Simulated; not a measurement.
# Simulated STM of Ta(110)-(2x1) missing row, part 2 of 4

What would an STM show on Ta(110)-(2x1) missing row at several biases?

Plane-wave DFT, PBE, built-in PAW (the session's first sound run).

So far, work function, upper face (eV): step 2 (relaxation) 3.74.

**3. Images and spectra**

This step: plane-wave DFT, PBE, built-in PAW; Tersoff-Hamann images.

In the Tersoff-Hamann model the current follows the density of the states between the Fermi level and the bias, at the tip's place. That density is a faint tail, so the mesh is dense, empty bands are added and converged tightly, and narrow windows give the spectrum.

Input file input.yaml:

```yaml
crystal:
  lattice:
    - [5.7330881731, 0.0, 0.0]
    - [0.9555146955, 2.7026036829, 0.0]
    - [0.0, 0.0, 24.0215703372]
  atoms:
    - { symbol: Ta, position: [0.0, 0.0, 0.3538486402] }
    - { symbol: Ta, position: [0.5, 0.0, 0.3538486402] }
    - { symbol: Ta, position: [0.25, 0.5, 0.4512828801] }
    - { symbol: Ta, position: [0.75, 0.5, 0.4512828801] }
    - { symbol: Ta, position: [-0.0057266208, 0.0459134694, 0.549458795] }
    - { symbol: Ta, position: [0.5057266208, -0.0459134694, 0.549458795] }
    - { symbol: Ta, position: [0.25, 0.5, 0.6328042972] }
kpoints:
  mp_grid: { grid: [12, 22, 1] }
hamiltonian:
  xc: pbe
scf:
  occupations: { method: fermi_dirac, width: 0.05 }
  convergence: { dr2_threshold: 1.0e-09 }
  n_extra_bands: 17
efield:
  axis: 3
  dipole_correction: true
  ramp_position: 0.97
  ramp_width: 0.06
output:
  band_densities:
    - { e_range: [-0.1, 0] }
    - { e_range: [-0.5, 0] }
    - { e_range: [-1.0, 0] }
    - { e_range: [0, 0.1] }
    - { e_range: [0, 0.5] }
    - { e_range: [0, 1.0] }
    - { e_range: [-2.0, -1.8] }
    - { e_range: [-1.8, -1.6] }
    - { e_range: [-1.6, -1.4] }
    - { e_range: [-1.4, -1.2] }
    - { e_range: [-1.2, -1.0] }
    - { e_range: [-1.0, -0.8] }
    - { e_range: [-0.8, -0.6] }
    - { e_range: [-0.6, -0.4] }
    - { e_range: [-0.4, -0.2] }
    - { e_range: [-0.2, 0.0] }
    - { e_range: [0.0, 0.2] }
    - { e_range: [0.2, 0.4] }
    - { e_range: [0.4, 0.6] }
    - { e_range: [0.6, 0.8] }
    - { e_range: [0.8, 1.0] }
    - { e_range: [1.0, 1.2] }
    - { e_range: [1.2, 1.4] }
    - { e_range: [1.4, 1.6] }
    - { e_range: [1.6, 1.8] }
    - { e_range: [1.8, 2.0] }
  band_residual_tolerance: 0.0001
  dos: { projected: true, e_range: [-5, 4] }
  write_potential: true
  write_density: true
  volumetric_format: npy
```

Started as:

```bash
> dft run input.yaml --threads 4 --pin off --max-ram 6144MiB --backend cpu --events-out ev --progress --plain --runs-dir out
```

Numbers of over 12 decimals in the logs are rounded to 6 here.

What it wrote:

```text
[...]
Crystal: 7 atoms, lattice volume = 372.197 Å³
Basis set: ecut = 420 eV, 7281 PW (Γ)
Bands: 63, of which v1, the nominal top of the filled ones, is band 46 counted from 1 (45 counted from 0)
Symmetry: 2 space group operations
[...]
k-points: 134 of 264
[...]
SCF iter   1: F=—  HF=-69520.084042 eV  |F-HF|=—  |Δ(HF+E_count)|=         —  Δρ=4.53e-3  dr2=6.43e-1  ethr=1.77e-3  p=0.073 e·Å  D=3.54e-2 V/Å  ΔV_dip=-0.85 eV  dr2_dipole=9.99e-3  V_vac-E_F(+/−)=4.06/4.91 eV  ⟨swp⟩=8.5  Hψ=39634  notcnv=0  defer=397
[...]
SCF iter  10: F=-69520.056362 eV  HF=-69520.056362 eV  |F-HF|=1.31e-10  |Δ(HF+E_count)|=   2.87e-9  Δρ=2.45e-7  dr2=4.27e-10  ethr=1.10e-12  p=0.093 e·Å  D=4.50e-2 V/Å  ΔV_dip=-1.08 eV  dr2_dipole=2.77e-11  V_vac-E_F(+/−)=3.76/4.84 eV  ⟨swp⟩=20.0  Hψ=39589  notcnv=0
SCF 1 converged in 10 iterations: F = -69520.056362 eV  dr2 = 4.27e-10
[...]
SCF converged after 10 iterations
Free energy (F): -69520.056362 eV
[...]
Internal energy: -69519.974191 eV  (E = F + TS)
E sigma→0 (E₀):  -69520.015277 eV
Entropy (-TS):   -0.082170 eV (-11.739 meV/atom)
Fermi energy:    3.675797 eV
Dipole field:    D = 0.044970 V/Å  (p = 0.092499 e·Å, saw-weighted, corrected)
Work function:   Φ+ = 3.7555 eV   Φ− = 4.8357 eV
[...]
--- Band table (eV; the first three rows and the last of 134) ---
  k-point 0: bands = [... 42 lower, 3.2980, 3.4864, 3.8695, 3.9284, 4.0540, 4.3327, 4.7814, 5.1741, ... 13 higher]
  k-point 1: bands = [... 42 lower, 3.2926, 3.5060, 3.7885, 3.9408, 4.0649, 4.2549, 4.6555, 5.1643, ... 13 higher]
  k-point 2: bands = [... 42 lower, 3.2584, 3.4939, 3.6650, 3.9130, 3.9947, 4.1951, 4.3370, 4.9869, ... 13 higher]
  k-point 133: bands = [... 42 lower, 3.1068, 3.1197, 3.7939, 3.8055, 4.1892, 4.3131, 4.9087, 4.9565, ... 13 higher]
--- Band densities, each state counted as filled ---
  window                                       electrons  max residual (eV)  cut levels
  e_range: [-0.1, 0]                            1.045455             6.7e-6           0
  e_range: [-0.5, 0]                            5.515152             6.7e-6           0
  e_range: [-1, 0]                             10.916667             6.7e-6           0
  e_range: [0, 0.1]                             0.977273             2.6e-5           0
  e_range: [0, 0.5]                             4.022727             5.0e-5           0
  e_range: [0, 1]                               6.787879             5.0e-5           0
  e_range: [-2, -1.8]                           1.772727             3.9e-6           0
  e_range: [-1.8, -1.6]                         1.734848             3.8e-6           0
  e_range: [-1.6, -1.4]                         2.151515             3.9e-6           0
  e_range: [-1.4, -1.2]                         2.333333             3.8e-6           0
  e_range: [-1.2, -1]                           1.810606             3.8e-6           0
  e_range: [-1, -0.8]                           1.931818             3.8e-6           0
  e_range: [-0.8, -0.6]                         2.280303             3.9e-6           0
  e_range: [-0.6, -0.4]                         2.409091             3.8e-6           0
  e_range: [-0.4, -0.2]                         2.250000             3.9e-6           0
  e_range: [-0.2, 0]                            2.045455             6.7e-6           0
  e_range: [0, 0.2]                             1.886364             4.9e-5           0
  e_range: [0.2, 0.4]                           1.621212             5.0e-5           0
  e_range: [0.4, 0.6]                           1.204545             5.0e-5           0
  e_range: [0.6, 0.8]                           1.000000             3.5e-5           0
  e_range: [0.8, 1]                             1.075758             3.5e-5           0
  e_range: [1, 1.2]                             1.333333             3.5e-5           0
  e_range: [1.2, 1.4]                           1.257576             3.4e-5           0
  e_range: [1.4, 1.6]                           1.477273             3.5e-5           0
  e_range: [1.6, 1.8]                           1.083333             3.5e-5           0
  e_range: [1.8, 2]                             1.174242             3.5e-5           0
```

The job ended after 29 s (4 threads of AMD EPYC 9R45, shared host; peak memory 3.2 GiB; 1.9 min of CPU time).

In the SCF lines HF is the Harris–Foulkes energy and dr2 the Hartree energy of the density residual, in eV; the loop may stop once dr2 is under the threshold and the program's other checks hold. Hψ counts applications of the Hamiltonian.

This step gave:

| Quantity | Value |
| --- | --- |
| energy at zero smearing | -69520.0153 eV |
| work function, upper face | 3.755 eV |
| work function, lower face | 4.836 eV |
| dipole along the normal | 0.09250 e·Å |
| decay constant at -0.1 V | 1.040 Å⁻¹ |
| decay constant at -0.5 V | 1.024 Å⁻¹ |
| decay constant at -1 V | 1.050 Å⁻¹ |
| decay constant at +0.1 V | 1.028 Å⁻¹ |
| decay constant at +0.5 V | 0.9968 Å⁻¹ |
| decay constant at +1 V | 0.9332 Å⁻¹ |
| step between the vacuum levels | -1.080 eV |

Tip height over the top atom over a1 and a2. Constant current at the density 6.425e-04 e/Å^3, sample bias +1 V.

Values in Å, 12 rows by 16 columns, each cell a mean:
```
3.49 3.63 3.72 3.78 3.80 3.78 3.72 3.62 3.45 3.25 3.01 2.75 2.62 2.78 3.03 3.27
3.48 3.62 3.72 3.78 3.80 3.77 3.71 3.62 3.45 3.25 3.01 2.76 2.63 2.77 3.02 3.26
3.48 3.62 3.71 3.77 3.79 3.77 3.71 3.62 3.45 3.25 3.02 2.77 2.63 2.77 3.02 3.26
3.47 3.61 3.71 3.76 3.78 3.76 3.70 3.61 3.44 3.25 3.02 2.77 2.64 2.78 3.02 3.26
3.47 3.61 3.70 3.76 3.78 3.76 3.70 3.60 3.43 3.24 3.01 2.77 2.65 2.79 3.03 3.26
3.48 3.61 3.70 3.76 3.78 3.75 3.69 3.60 3.43 3.23 3.00 2.76 2.65 2.80 3.04 3.27
3.49 3.62 3.71 3.76 3.78 3.75 3.69 3.59 3.42 3.22 2.99 2.75 2.65 2.81 3.05 3.28
3.49 3.62 3.71 3.77 3.78 3.75 3.69 3.59 3.42 3.22 2.98 2.74 2.65 2.81 3.06 3.28
3.50 3.63 3.72 3.77 3.79 3.76 3.70 3.59 3.42 3.22 2.98 2.73 2.64 2.81 3.06 3.29
3.50 3.64 3.73 3.78 3.79 3.77 3.70 3.60 3.43 3.22 2.98 2.73 2.64 2.81 3.06 3.29
3.50 3.64 3.73 3.78 3.80 3.77 3.71 3.61 3.43 3.23 2.98 2.73 2.63 2.80 3.05 3.29
3.50 3.63 3.73 3.78 3.80 3.78 3.71 3.61 3.44 3.24 3.00 2.74 2.62 2.79 3.04 3.28
```
Columns: a1 from 0 to 0.95; rows upwards: a2 from 0 to 0.95.

Tip height over the top atom over a1 and a2. Constant current at the density 3.939e-05 e/Å^3, sample bias -0.1 V.

Ten even steps from '_' (2.86 Å) to '@' (3.74 Å):
```
##%%@@@@@@@@@@@@@@%%##++==::______::==++
##%%@@@@@@@@@@@@@@%%##++==::______::==++
##%%%%@@@@@@@@@@@@%%##++==::______::==++
##%%%%@@@@@@@@@@@@%%##++==::______::==++
##%%%%@@@@@@@@@@%%%%##++==::______::==++
##%%%%@@@@@@@@@@%%%%##++==::______::==++
##%%%%@@@@@@@@@@%%%%##++==::______::==++
##%%%%@@@@@@@@@@%%%%##++==::______::==++
##%%%%@@@@@@@@@@%%%%##++==::______::==++
##%%%%@@@@@@@@@@%%%%##++==::______::==++
##%%%%@@@@@@@@@@%%%%##++==::______::==++
##%%%%@@@@@@@@@@%%%%##++==::______::==++
##%%%%@@@@@@@@@@%%%%##++==::______::==++
##%%%%@@@@@@@@@@%%%%##++==::______::==++
##%%%%@@@@@@@@@@%%%%##++==::______::==++
##%%@@@@@@@@@@@@%%%%##++==::______::==++
##%%@@@@@@@@@@@@%%%%##++==::______::==++
##%%@@@@@@@@@@@@@@%%##++==::______::==++
##%%@@@@@@@@@@@@@@%%##++==::______::==++
##%%@@@@@@@@@@@@@@%%##++==::______::==++
```
Columns: a1 from 0 to 0.95; rows upwards: a2 from 0 to 0.95.

Tip height over the top atom over a1 and a2. Constant current at the density 1.507e-04 e/Å^3, sample bias -0.5 V.

Ten even steps from '_' (3.00 Å) to '@' (3.72 Å):
```
**##%%@@@@@@@@@@%%##**++--::______::--++
**%%%%@@@@@@@@@@%%##**++--::______::--++
**%%%%@@@@@@@@@@%%##**++--::______::--++
**%%%%@@@@@@@@@@%%##**++--::______::--++
**%%%%@@@@@@@@@@%%##**++--::______::--++
**%%%%@@@@@@@@@@%%##**++--..______::--++
**%%%%@@@@@@@@@@%%##**++--..______::--++
**%%%%@@@@@@@@@@%%##**++--..______::--++
**%%%%@@@@@@@@@@%%##**++--..______::--++
**##%%@@@@@@@@@@%%##**++--::______::--++
**##%%@@@@@@@@@@%%%%**++--::______..--++
**##%%@@@@@@@@@@%%%%**++--::______..--++
**##%%@@@@@@@@@@%%%%**++--::______..--++
**##%%@@@@@@@@@@%%%%**++--::______..--++
**##%%@@@@@@@@@@%%%%**++--::______::--++
**##%%@@@@@@@@@@%%%%**++--::______::--++
**##%%@@@@@@@@@@%%%%**++--::______::--++
**##%%@@@@@@@@@@%%%%**++--::______::--++
**##%%@@@@@@@@@@%%##**++--::______::--++
**##%%@@@@@@@@@@%%##**++--::______::--++
```
Columns: a1 from 0 to 0.95; rows upwards: a2 from 0 to 0.95.

Tip height over the top atom over a1 and a2. Constant current at the density 2.545e-04 e/Å^3, sample bias -1 V.

Ten even steps from '0' (3.00 Å) to '9' (3.72 Å):
```
67899999876532000235
67899999876532000235
67899999876532000235
67899999876531000235
67899999876531000235
67899999876531000235
67899999876531000235
67899999876531000235
67899999876531000135
67899999876531000135
67899999876531000135
67899999876532000135
67899999876532000135
67899999876532000135
67899999876532000135
67899999876532000135
67899999876532000235
67899999876532000235
67899999876532000235
67899999876532000235
```
Columns: a1 from 0 to 0.95; rows upwards: a2 from 0 to 0.95.

Density over a1 and a2. Constant height 3.5 Å over the top atom, sample bias -0.5 V.

Ten even steps from '0' (0.67 × 1e-4 e/Å³) to '9' (2.43 × 1e-4 e/Å³):
```
46789998764310000013
46789998754310000013
46789998754310000013
46789998754210000013
46789998754210000013
46789998754210000013
46789998754210000013
46789998764210000013
46789998764310000013
46789998764310000013
46789998764310000013
46789998764310000012
45789998764310000012
45789998764310000012
45789998764310000012
45789998764310000012
45789998764310000013
45789998764310000013
46789998764310000013
46789998764310000013
```
Columns: a1 from 0 to 0.95; rows upwards: a2 from 0 to 0.95.

Table of local density of states 4 A over the top atom by energy, zero at the Fermi level; values in e/(Å³ eV):

```csv
energy (eV),mean over the cell,over Ta (atom 7)
-1.90,1.1e-5,1.4e-5
-1.70,1.2e-5,2.0e-5
-1.50,1.8e-5,3.0e-5
-1.30,1.6e-5,2.7e-5
-1.10,1.8e-5,2.9e-5
-0.90,4.4e-5,6.9e-5
-0.70,8.8e-5,1.4e-4
-0.50,7.2e-5,1.1e-4
-0.30,8.8e-5,1.3e-4
-0.10,1.6e-4,2.4e-4
-0.05,1.4e-4,2.2e-4
0.05,1.1e-4,1.7e-4
0.10,1.2e-4,1.9e-4
0.30,1.7e-4,2.6e-4
0.50,1.3e-4,2.2e-4
0.70,2.8e-4,4.5e-4
0.90,5.7e-4,9.6e-4
1.10,9.0e-4,0.00144
1.30,6.7e-4,8.3e-4
1.50,5.3e-4,7.0e-4
1.70,4.6e-4,6.2e-4
1.90,3.3e-4,4.9e-4
```

States from 0 to 1 eV. Planar mean of the window's density against height over the top atom:

```csv
height over the top atom (Å),planar mean of the window's density (e/Å³)
1.50,0.0175
1.75,0.0124
2.00,0.00856
2.25,0.00573
2.50,0.00377
2.75,0.00245
3.00,0.00158
3.25,0.00101
3.50,6.4e-4
3.75,4.1e-4
4.00,2.5e-4
4.25,1.6e-4
4.50,9.9e-5
4.75,6.1e-5
5.00,3.8e-5
5.25,2.3e-5
5.50,1.4e-5
5.75,8.8e-6
6.00,5.4e-6
6.25,3.3e-6
6.50,2.0e-6
6.75,1.2e-6
7.00,7.7e-7
```

Projected DOS per atom over height of the atomic layer and energy from the Fermi level. Layers: Ta2 Ta2 Ta2 Ta from below.

Ten even steps from '0' (0.17 states/eV) to '9' (2.20 states/eV), each cell a mean:
```
6544
4445
3235
4234
4223
3226
2127
3115
5327
7449
9559
7456
7854
4466
2145
1222
3432
2432
1322
1221
0100
0000
```
Columns: height of the atomic layer (Å) from 8.5 to 15.2 (not evenly spaced); rows upwards: energy from the Fermi level (eV) from -4.97 to 3.57.

Band density in the ca plane at fractional y = 0.000, with atoms of Ta within 0.2 Å of it.

Values in units of 1e-2 Å⁻³, 8 rows by 16 columns, each cell a mean:
```
0.0 0.0 0.1 0.7 1.4 0.6 0.3 0.4 0.9 0.9 0.4 0.2 0.1 0.0 0.0 0.0
0.0 0.0 0.1 0.5 0.9 0.4 0.6 0.5 0.5 0.8 0.2 0.1 0.0 0.0 0.0 0.0
0.0 0.0 0.1 0.6 1.1 0.5 0.5 0.5 0.5 0.9 0.2 0.1 0.0 0.0 0.0 0.0
0.0 0.0 0.1 0.7 1.3 0.6 0.2 0.4 1.0 1.0 0.6 0.3 0.2 0.0 0.0 0.0
0.0 0.0 0.1 0.6 1.5 0.6 0.2 0.3 0.8 1.5 0.9 0.7 0.4 0.1 0.0 0.0
0.0 0.0 0.1 0.5 0.9 0.4 0.5 0.4 0.4 0.5 0.5 1.5 0.6 0.1 0.0 0.0
0.0 0.0 0.1 0.5 1.1 0.4 0.4 0.4 0.5 0.8 0.6 1.3 0.5 0.1 0.0 0.0
0.0 0.0 0.1 0.7 1.3 0.6 0.2 0.3 0.9 1.5 0.9 0.5 0.3 0.1 0.0 0.0
```
Columns run along c (16.0 Å, from fractional 0.17 to 0.84 of the cell), rows up along a (5.7 Å). Atoms in or near the plane, at fractional coordinates: Ta at (0.35, 0.00), Ta at (0.35, 0.50), Ta at (0.55, 0.99), Ta at (0.55, 0.51).

Band density in the ca plane at fractional y = 0.000, with atoms of Ta within 0.2 Å of it.

Values in Å⁻³, 8 rows by 16 columns, each cell a mean:
```
0.00 0.00 0.01 0.05 0.10 0.05 0.02 0.03 0.05 0.05 0.02 0.01 0.00 0.00 0.00 0.00
0.00 0.00 0.01 0.04 0.07 0.03 0.03 0.03 0.03 0.05 0.01 0.00 0.00 0.00 0.00 0.00
0.00 0.00 0.01 0.04 0.08 0.03 0.03 0.03 0.03 0.05 0.01 0.00 0.00 0.00 0.00 0.00
0.00 0.00 0.01 0.06 0.09 0.06 0.02 0.03 0.05 0.06 0.03 0.01 0.01 0.00 0.00 0.00
0.00 0.00 0.01 0.05 0.10 0.05 0.02 0.02 0.04 0.08 0.04 0.03 0.01 0.00 0.00 0.00
0.00 0.00 0.01 0.03 0.06 0.02 0.03 0.02 0.02 0.03 0.02 0.04 0.01 0.00 0.00 0.00
0.00 0.00 0.01 0.04 0.08 0.03 0.03 0.02 0.03 0.04 0.03 0.04 0.01 0.00 0.00 0.00
0.00 0.00 0.01 0.06 0.09 0.06 0.02 0.02 0.05 0.08 0.04 0.02 0.01 0.00 0.00 0.00
```
Columns run along c (16.0 Å, from fractional 0.17 to 0.84 of the cell), rows up along a (5.7 Å). Atoms in or near the plane, at fractional coordinates: Ta at (0.35, 0.00), Ta at (0.35, 0.50), Ta at (0.55, 0.99), Ta at (0.55, 0.51).

Band density in the ca plane at fractional y = 0.000, with atoms of Ta within 0.2 Å of it.

Ten steps, logarithmic in the rise over the least value, from '0' (0.00 Å⁻³) to '9' (0.23 Å⁻³), each cell a mean:
```
00001235689999987666677888876655443211000000
00001235678999877667777778865543332110000000
00001235677888766677777778865433221100000000
00001235677887666677777788865432221100000000
00001235677898766677777778865433221100000000
00001235678999877667777778865543332110000000
00001235689999987666677888876655443211000000
00001235689989987666678888998766554321000000
00001235679999877666677899988776655421100000
00001235678998776676666788767777765432100000
00001235677887666777666677656777765432100000
00001235677887666777666677656777765432100000
00001235678998776676666788767777765432100000
00001235679999877666677899988776655421100000
00001235689989987666678888998766554321000000
```
Columns run along c (16.0 Å, from fractional 0.17 to 0.84 of the cell), rows up along a (5.7 Å). Atoms in or near the plane, at fractional coordinates: Ta at (0.35, 0.00), Ta at (0.35, 0.50), Ta at (0.55, 0.99), Ta at (0.55, 0.51).

By hand: a state at energy E under a flat barrier decays with κ = 0.512 √(barrier in eV) Å⁻¹. For the window at +0.1 V the mean barrier is 3.76 − (+0.05) = 3.71 eV, so κ = 0.99 Å⁻¹ for states at the zone centre; the fit gives 1.03 Å⁻¹. It is larger, as for states with momentum along the surface, which decay faster.

Over the biases and setpoints the corrugation runs from 0.72 to 1.2 Å.

[end of part 2 of 4]

[Logs are printed without paths, hosts, clocks, repeated set-up lines and the standing remarks that a program may print on its own settings, such as how far it seeks lower states.]

[Hosts, paths, dates, database ids (printed as entryN), source tags and the programs' standing remarks are cut or masked in the printed files.]
